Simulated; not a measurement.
# Metal on semiconductor: SiC/GaN/ZrB2, part 4 of 5

Wanted: barrier heights, local density of states and T(E) for SiC/GaN/ZrB2. The semiconductor is SiC zinc blende(111), undoped, with its far face capped by hydrogen, and the metal is ZrB2 AlB2(0001), with GaN zinc blende(111) between them (whole bilayers). After relaxation the nearest pair at the metal is Zr–Ga at 3.13 Å, at a slant. The common net has a side of 3.097 Å, which strains the semiconductor by +0.0 %, the layer between by -3.7 % and the metal by -2.6 %, against typed lattice constants near PBE's. The first steps treat the bulk crystals alone.

PBE DFT, plane waves, PAW files (the session's first sound run).

So far, channels of the lower lead: step 5 (T(E) from the semiconductor into the metal, atomic planes …) 0.0278.

### 6. The contact's transmission, atomic planes in the barrier 6, gap between the electrodes 10.56 Å

Level of this step: PBE DFT, plane waves, PAW files; ballistic transmission by layer matching between semi-infinite leads.

System of this step: SiC/GaN/ZrB2. The cell holds 39 atoms: 7 C, 7 Si, 3 N, 3 Ga, 6 Zr, 12 B and 1 H. Its edges and angles: a = 3.097 Å, b = 3.097 Å, c = 61.141 Å, α = 90.0°, β = 90.0°, γ = 120.0°. Regions: left electrode, 14 atoms (7 C and 7 Si); barrier, 6 atoms (3 N and 3 Ga); right electrode, 18 atoms (6 Zr and 12 B). Vacuum lies along c.

A thicker layer between them.

Input file input.yaml:

```yaml
crystal:
  lattice:
    - [3.097, 0.0, 0.0]
    - [-1.5485, 2.6820806755, 0.0]
    - [0.0, 0.0, 61.1412946442]
  atoms:
    - { symbol: C, position: [0.66666667, 0.33333333, 0.132480021] }
    - { symbol: Si, position: [0.0, 0.0, 0.142818522] }
    - { symbol: C, position: [0.0, 0.0, 0.17383787] }
    - { symbol: Si, position: [0.33333333, 0.66666667, 0.184176371] }
    - { symbol: C, position: [0.33333333, 0.66666667, 0.215195719] }
    - { symbol: Si, position: [0.66666667, 0.33333333, 0.22553422] }
    - { symbol: C, position: [0.66666667, 0.33333333, 0.256553568] }
    - { symbol: Si, position: [0.0, 0.0, 0.266892069] }
    - { symbol: C, position: [0.0, 0.0, 0.297911417] }
    - { symbol: Si, position: [0.33333333, 0.66666667, 0.308249918] }
    - { symbol: C, position: [0.33333333, 0.66666667, 0.339269266] }
    - { symbol: Si, position: [0.66666667, 0.33333333, 0.349607767] }
    - { symbol: C, position: [0.66666667, 0.33333333, 0.3807942166] }
    - { symbol: Si, position: [0.0, 0.0, 0.3906998502] }
    - { symbol: "N", position: [0.0, 0.0, 0.4197787376] }
    - { symbol: Ga, position: [0.33333333, 0.66666667, 0.4327301117] }
    - { symbol: "N", position: [0.33333333, 0.66666667, 0.463700486] }
    - { symbol: Ga, position: [0.66666667, 0.33333333, 0.4765327138] }
    - { symbol: "N", position: [0.66666667, 0.33333333, 0.507622152] }
    - { symbol: Ga, position: [0.0, 0.0, 0.5214329921] }
    - { symbol: Zr, position: [0.33333333, 0.66666667, 0.5634646548] }
    - { symbol: B, position: [0.66666667, 0.33333333, 0.591914411] }
    - { symbol: B, position: [0.0, 0.0, 0.5919416676] }
    - { symbol: Zr, position: [0.33333333, 0.66666667, 0.6213299348] }
    - { symbol: B, position: [0.66666667, 0.33333333, 0.6506833968] }
    - { symbol: B, position: [0.0, 0.0, 0.6506833968] }
    - { symbol: Zr, position: [0.33333333, 0.66666667, 0.6800368588] }
    - { symbol: B, position: [0.66666667, 0.33333333, 0.7093903208] }
    - { symbol: B, position: [0.0, 0.0, 0.7093903208] }
    - { symbol: Zr, position: [0.33333333, 0.66666667, 0.7387437829] }
    - { symbol: B, position: [0.66666667, 0.33333333, 0.7680972449] }
    - { symbol: B, position: [0.0, 0.0, 0.7680972449] }
    - { symbol: Zr, position: [0.33333333, 0.66666667, 0.7974507069] }
    - { symbol: B, position: [0.66666667, 0.33333333, 0.8268041689] }
    - { symbol: B, position: [0.0, 0.0, 0.8268041689] }
    - { symbol: Zr, position: [0.33333333, 0.66666667, 0.8561576309] }
    - { symbol: B, position: [0.66666667, 0.33333333, 0.8855110929] }
    - { symbol: B, position: [0.0, 0.0, 0.8855110929] }
    - { symbol: H, position: [0.66666667, 0.33333333, 0.1144889071] }
kpoints:
  mp_grid: { grid: [12, 12, 1] }
scf:
  occupations: { method: fermi_dirac, width: 0.1 }
  max_iter: 150
hamiltonian:
  xc: pbe
efield:
  axis: 3
  dipole_correction: true
output:
  transmission:
    kmesh: [18, 18]
    e_range: [-2.5, 2.5]
    de: 0.05
    leads: [[5, 7], [29, 32]]
  dos: { projected: true, e_range: [-6, 5], de: 0.05 }
  write_potential: true
  write_density: true
  volumetric_format: npy
```

Started as:

```console
dft run input.yaml --threads 4 --pin off --max-ram 16384MiB --backend cpu --events-out ev --progress --plain --runs-dir out
```

Numbers of over 12 decimals in the logs are rounded to 6 here.

Output:

```text
[...]
Crystal: 39 atoms, lattice volume = 507.864 Å³
Basis set: ecut = 420 eV, 9865 PW (Γ)
Bands: 149, of which v1, the nominal top of the filled ones, is band 110 counted from 1 (109 counted from 0)
Symmetry: 6 space group operations
[...]
k-points: 19 of 144 (time reversal used)
[...]
SCF iter   1: F=—  HF=-45718.789158 eV  |F-HF|=—  |Δ(HF+E_count)|=         —  Δρ=7.14e-3  dr2=4.52e1  ethr=1.77e-3  p=-0.104 e·Å  D=-3.71e-2 V/Å  ΔV_dip=2.27 eV  dr2_dipole=5.93e1  V_vac-E_F(+/−)=6.08/3.79 eV  ⟨swp⟩=9.2  Hψ=14924  notcnv=0  defer=214
[...]
SCF iter  17: F=-45718.345670 eV  HF=-45718.345670 eV  |F-HF|=3.79e-8  |Δ(HF+E_count)|=   4.45e-9  Δρ=1.48e-6  dr2=4.11e-8  ethr=4.57e-11  p=-0.157 e·Å  D=-5.61e-2 V/Å  ΔV_dip=3.43 eV  dr2_dipole=1.40e-8  V_vac-E_F(+/−)=6.16/2.74 eV  ⟨swp⟩=25.1  Hψ=15098  notcnv=0
[...]
SCF 1 converged in 17 iterations: F = -45718.345670 eV  dr2 = 4.11e-8
[...]
transmission: 197 of 1961 steps passed
transmission: 393 of 1961 steps passed
[...]
transmission: 1961 of 1961 steps passed
[...]
SCF converged after 17 iterations
Free energy (F): -45718.345670 eV
[...]
Internal energy: -45718.205700 eV  (E = F + TS)
E sigma→0 (E₀):  -45718.275685 eV
Entropy (-TS):   -0.139970 eV (-3.589 meV/atom)
Fermi energy:    9.426646 eV
Dipole field:    D = -0.056191 V/Å  (p = -0.157707 e·Å, saw-weighted, corrected)
Work function:   Φ+ = 6.1675 eV (in doubt: plateau slope 3.8e-2 eV/Å)   Φ− = 2.7356 eV
[...]
--- Band table (eV; the first three rows and the last of 19) ---
  k-point 0: bands = [... 106 lower, 9.6634, 9.7346, 10.3490, 10.3730, 10.3730, 10.5266, 10.5266, 10.6483, ... 35 higher]
  k-point 1: bands = [... 106 lower, 9.3634, 9.5709, 9.9147, 10.2108, 10.3340, 10.5980, 10.6322, 10.8094, ... 35 higher]
  k-point 2: bands = [... 106 lower, 8.8886, 8.9546, 9.0274, 9.7278, 10.1316, 10.8039, 10.8768, 11.1064, ... 35 higher]
  k-point 18: bands = [... 106 lower, 7.1030, 8.1355, 9.4100, 9.7131, 9.7132, 11.3036, 11.3401, 11.3496, ... 35 higher]
--- Transmission ---
  basis      : 73 plane waves across, 53 finite elements along
  points     : 37, standing for a mesh of 18 x 18
[...]
channels       : 2.777778e-2 a spin
[...]
slowest decay  : 0.0661 /Å at (0.4444, 0.0556)
[...]
channels       : 2.067901e-1 a spin
[...]
slowest decay  : 0.0293 /Å at (0.2222, 0.2222)
  junction   : crystal 0 to crystal 1, 16.95 to 43.57 Å
    transmission   : 0.000000e0 a spin
[...]
```

The job ended after 3.6 min (4 threads of Arm Neoverse V1, shared host; peak memory 2.9 GiB).

This step gave:

- free energy: -45718.3457 eV
- Fermi energy: 9.427 eV
- potential step in the lower lead: 118.5 meV
- potential step in the upper lead: 147.3 meV

One spin. Transmission, zone mean against energy, zero at the Fermi level:

| energy (eV) | transmission, zone mean |
| --- | --- |
| -2.400 | 0.00736 |
| -2.200 | 0.00145 |
| -2.000 | 0.00292 |
| -1.900 | 0.00962 |
| -1.800 | 0.00501 |
| -1.750 | 0.0142 |
| -1.600 | 0.00279 |
| -1.400 | 0 |
| -1.200 | 0 |
| -1.000 | 0 |
| -0.800 | 0 |
| -0.600 | 0 |
| -0.400 | 0 |
| -0.200 | 0 |
| 0.000 | 0 |
| 0.200 | 0 |
| 0.400 | 0 |
| 0.600 | 3.2e-4 |
| 0.800 | 8.5e-4 |
| 1.000 | 0.0207 |
| 1.200 | 0.0650 |
| 1.400 | 0.0256 |
| 1.500 | 0.0405 |
| 1.600 | 0.0232 |
| 1.800 | 0.0241 |
| 1.850 | 0.0310 |
| 2.000 | 0.0247 |
| 2.200 | 0.0313 |
| 2.400 | 0.0492 |

One spin. Open channels, zone mean against energy, zero at the Fermi level:

| energy (eV) | lower lead | upper lead |
| --- | --- | --- |
| -2.400 | 0.769 | 0.809 |
| -2.200 | 0.620 | 1 |
| -2.000 | 0.435 | 0.926 |
| -1.800 | 0.287 | 0.796 |
| -1.600 | 0.0648 | 0.731 |
| -1.400 | 0 | 0.824 |
| -1.200 | 0 | 0.639 |
| -1.000 | 0 | 0.472 |
| -0.800 | 0 | 0.546 |
| -0.600 | 0 | 0.318 |
| -0.400 | 0 | 0.225 |
| -0.200 | 0 | 0.299 |
| 0.000 | 0.0278 | 0.207 |
| 0.200 | 0.0648 | 0.410 |
| 0.400 | 0.120 | 0.522 |
| 0.600 | 0.176 | 0.707 |
| 0.800 | 0.213 | 0.762 |
| 1.000 | 0.306 | 0.886 |
| 1.200 | 0.343 | 1.07 |
| 1.400 | 0.361 | 1.25 |
| 1.600 | 0.472 | 1.38 |
| 1.800 | 0.565 | 1.64 |
| 2.000 | 0.602 | 1.64 |
| 2.200 | 0.639 | 1.64 |
| 2.400 | 0.843 | 1.65 |

Projected DOS an atom over height of the atomic layer and energy from the Fermi level. Layers: H C Si C Si C Si C Si C Si C Si C Si N Ga N Ga N Ga Zr B2 Zr B2 Zr B2 Zr B2 Zr B2 Zr B2; projections on atoms miss part of the total, and the computed bands can run out at the top of the range; a column is the mean of 3 neighbouring layers, the last of those left over.

Ten even steps from '0' (0.00 states/eV) to '9' (1.07 states/eV), each cell a mean:
```
22212227594
22323238574
22223227464
22423316364
11112215363
11111205352
00111105352
00000016341
00000005111
00000001012
00000002015
00000013112
00000045233
11000046342
13220136567
25341333444
35353535664
35454645553
36454633332
25454632332
34343522222
33333311222
```
Columns: height of the atomic layer (Å) from 7.94 to 52.4 (not evenly spaced); rows upwards: energy from the Fermi level (eV) from -6 to 5.

The semiconductor's channels close between -1.55 and -0.15 eV. In the worse lead the potential repeats within 147 meV, which the program flags as too much for a lead, so the metal lead, which has this step, is on the short side. At one or more of this run's solves the program warned of density in the dipole ramp over its bound, where dipole, forces and levels can be off.

### 7. The contact's transmission, atomic planes in the barrier 8, gap between the electrodes 13.25 Å

System of this step: SiC/GaN/ZrB2. The cell holds 41 atoms: 7 C, 7 Si, 4 N, 4 Ga, 6 Zr, 12 B and 1 H. Its edges and angles: a = 3.097 Å, b = 3.097 Å, c = 63.827 Å, α = 90.0°, β = 90.0°, γ = 120.0°. Regions: left electrode, 14 atoms (7 C and 7 Si); barrier, 8 atoms (4 N and 4 Ga); right electrode, 18 atoms (6 Zr and 12 B). Vacuum lies along c.

A thicker layer between them.

Input file input.yaml:

```yaml
crystal:
  lattice:
    - [3.097, 0.0, 0.0]
    - [-1.5485, 2.6820806755, 0.0]
    - [0.0, 0.0, 63.8267221659]
  atoms:
    - { symbol: C, position: [0.66666667, 0.33333333, 0.126906094] }
    - { symbol: Si, position: [0.0, 0.0, 0.1368096158] }
    - { symbol: C, position: [0.0, 0.0, 0.1665238645] }
    - { symbol: Si, position: [0.33333333, 0.66666667, 0.1764273863] }
    - { symbol: C, position: [0.33333333, 0.66666667, 0.206141635] }
    - { symbol: Si, position: [0.66666667, 0.33333333, 0.2160451568] }
    - { symbol: C, position: [0.66666667, 0.33333333, 0.2457594055] }
    - { symbol: Si, position: [0.0, 0.0, 0.2556629273] }
    - { symbol: C, position: [0.0, 0.0, 0.285377176] }
    - { symbol: Si, position: [0.33333333, 0.66666667, 0.2952806978] }
    - { symbol: C, position: [0.33333333, 0.66666667, 0.3249949465] }
    - { symbol: Si, position: [0.66666667, 0.33333333, 0.3348984683] }
    - { symbol: C, position: [0.66666667, 0.33333333, 0.3647727881] }
    - { symbol: Si, position: [0.0, 0.0, 0.3742616548] }
    - { symbol: "N", position: [0.0, 0.0, 0.4021170853] }
    - { symbol: Ga, position: [0.33333333, 0.66666667, 0.414523547] }
    - { symbol: "N", position: [0.33333333, 0.66666667, 0.4441908824] }
    - { symbol: Ga, position: [0.66666667, 0.33333333, 0.4564832107] }
    - { symbol: "N", position: [0.66666667, 0.33333333, 0.4862646006] }
    - { symbol: Ga, position: [0.0, 0.0, 0.4985569289] }
    - { symbol: "N", position: [0.0, 0.0, 0.5283383188] }
    - { symbol: Ga, position: [0.33333333, 0.66666667, 0.5415680855] }
    - { symbol: Zr, position: [0.66666667, 0.33333333, 0.5818313199] }
    - { symbol: B, position: [0.0, 0.0, 0.6090840891] }
    - { symbol: B, position: [0.33333333, 0.66666667, 0.6091101989] }
    - { symbol: Zr, position: [0.66666667, 0.33333333, 0.6372619924] }
    - { symbol: B, position: [0.0, 0.0, 0.6653804451] }
    - { symbol: B, position: [0.33333333, 0.66666667, 0.6653804451] }
    - { symbol: Zr, position: [0.66666667, 0.33333333, 0.6934988979] }
    - { symbol: B, position: [0.0, 0.0, 0.7216173506] }
    - { symbol: B, position: [0.33333333, 0.66666667, 0.7216173506] }
    - { symbol: Zr, position: [0.66666667, 0.33333333, 0.7497358033] }
    - { symbol: B, position: [0.0, 0.0, 0.777854256] }
    - { symbol: B, position: [0.33333333, 0.66666667, 0.777854256] }
    - { symbol: Zr, position: [0.66666667, 0.33333333, 0.8059727088] }
    - { symbol: B, position: [0.0, 0.0, 0.8340911615] }
    - { symbol: B, position: [0.33333333, 0.66666667, 0.8340911615] }
    - { symbol: Zr, position: [0.66666667, 0.33333333, 0.8622096142] }
    - { symbol: B, position: [0.0, 0.0, 0.890328067] }
    - { symbol: B, position: [0.33333333, 0.66666667, 0.890328067] }
    - { symbol: H, position: [0.66666667, 0.33333333, 0.109671933] }
kpoints:
  mp_grid: { grid: [12, 12, 1] }
scf:
  occupations: { method: fermi_dirac, width: 0.1 }
  max_iter: 150
hamiltonian:
  xc: pbe
efield:
  axis: 3
  dipole_correction: true
output:
  transmission:
    kmesh: [18, 18]
    e_range: [-2.5, 2.5]
    de: 0.05
    leads: [[5, 7], [31, 34]]
  dos: { projected: true, e_range: [-6, 5], de: 0.05 }
  write_potential: true
  write_density: true
  volumetric_format: npy
```

Output:

```text
[...]
Crystal: 41 atoms, lattice volume = 530.171 Å³
Basis set: ecut = 420 eV, 10317 PW (Γ)
Bands: 160, of which v1, the nominal top of the filled ones, is band 119 counted from 1 (118 counted from 0)
Symmetry: 6 space group operations
[...]
k-points: 19 of 144 (time reversal used)
[...]
points     : 37, standing for a mesh of 18 x 18
[...]
channels       : 2.777778e-2 a spin
[...]
slowest decay  : 0.0638 /Å at (0.4444, 0.0556)
[...]
channels       : 2.067901e-1 a spin
[...]
slowest decay  : 0.0288 /Å at (0.2222, 0.2222)
  junction   : crystal 0 to crystal 1, 16.95 to 46.26 Å
    transmission   : 0.000000e0 a spin
[...]
[key lines of the parts left out:]
SCF converged after 16 iterations
Free energy (F): -49886.093969 eV
Fermi energy:    9.541779 eV
Dipole field:    D = -0.053737 V/Å  (p = -0.157444 e·Å, saw-weighted, corrected)
Work function:   Φ+ = 6.1616 eV (in doubt: plateau slope 4.2e-2 eV/Å)   Φ− = 2.7365 eV
```

Run time: 4.4 min. Hardware: 4 threads; peak memory 3.2 GiB; 16 min of CPU time.

The semiconductor's channels close between -1.55 and -0.15 eV. In the worse lead the potential repeats within 147 meV, which the program flags as too much for a lead, so the metal lead, which has this step, is on the short side. At one or more of this run's solves the program warned of density in the dipole ramp over its bound, where dipole, forces and levels can be off.

### 8. Side by side

Times are for 4 threads of Arm Neoverse V1, shared host. The series side by side:

| no. | gap between the electrodes (Å) | potential step in the lower lead (meV) | time | memory (GiB) |
| --- | --- | --- | --- | --- |
| 1 | 7.88 | 85.8 | 3.6 min | 2.6 |
| 2 | 10.56 | 118.5 | 3.6 min | 2.9 |
| 3 | 13.25 | 126.7 | 4.4 min | 3.2 |

The runs together. The transmission, zone mean by energy, zero at the Fermi level:

| energy (eV) | 7.88 | 10.56 | 13.25 |
| --- | --- | --- | --- |
| -2.50 | 0.00897 | 0.00116 | 6.2e-4 |
| -2.35 | 0.0157 | 0.00350 | 0.00325 |
| -2.25 | 0.0103 | 0.00711 | 0.00101 |
| -2.10 | 0.0216 | 0.00332 | 0.00121 |
| -1.95 | 0.0186 | 0.00469 | 0.0180 |
| -1.80 | 0.0153 | 0.00501 | 5.8e-4 |
| -1.75 | 0.0473 | 0.0142 | 9.8e-4 |
| -1.70 | 0.0160 | 0.00262 | 3.4e-4 |
| -1.55 | 0.00896 | 4.0e-4 | 4.3e-5 |
| -1.40 | 0 | 0 | 0 |
| -1.30 | 0 | 0 | 0 |
| -1.15 | 0 | 0 | 0 |
| -1.00 | 0 | 0 | 0 |
| -0.90 | 0 | 0 | 0 |
| -0.75 | 0 | 0 | 0 |
| -0.60 | 0 | 0 | 0 |
| -0.45 | 0 | 0 | 0 |
| -0.35 | 0 | 0 | 0 |
| -0.20 | 0 | 0 | 0 |
| -0.05 | 0 | 0 | 0 |
| 0.00 | 0 | 0 | 0 |
| 0.05 | 0 | 0 | 0 |
| 0.20 | 0 | 0 | 0 |
| 0.35 | 0 | 0 | 0 |
| 0.45 | 0 | 0 | 2.4e-6 |
| 0.60 | 9.7e-4 | 3.2e-4 | 4.2e-5 |
| 0.75 | 0.00431 | 6.2e-4 | 1.0e-4 |
| 0.90 | 0.00931 | 0.00204 | 3.2e-4 |
| 1.00 | 0.0495 | 0.0207 | 0.00264 |
| 1.15 | 0.0415 | 0.0455 | 0.0383 |
| 1.30 | 0.0370 | 0.0325 | 0.0165 |
| 1.40 | 0.0393 | 0.0256 | 0.00976 |
| 1.50 | 0.0492 | 0.0405 | 0.0137 |
| 1.55 | 0.0481 | 0.0306 | 0.0129 |
| 1.70 | 0.0366 | 0.0170 | 0.0108 |
| 1.80 | 0.0441 | 0.0241 | 0.0199 |
| 1.90 | 0.0528 | 0.0264 | 0.0296 |
| 1.95 | 0.0480 | 0.0248 | 0.0324 |
| 2.10 | 0.0492 | 0.0286 | 0.0381 |
| 2.15 | 0.0502 | 0.0311 | 0.0385 |
| 2.25 | 0.0421 | 0.0336 | 0.0337 |
| 2.35 | 0.0503 | 0.0476 | 0.0301 |
| 2.50 | 0.0661 | 0.0552 | 0.0255 |

(Continued in part 5 of 5.)

[Logs are printed without paths, hosts, clocks, repeated set-up lines and the standing remarks that a program may print on its own settings, such as how far it seeks lower states.]

[Hosts, paths, dates, database ids (printed as entryN), source tags and the programs' standing remarks are cut or masked in the printed files.]
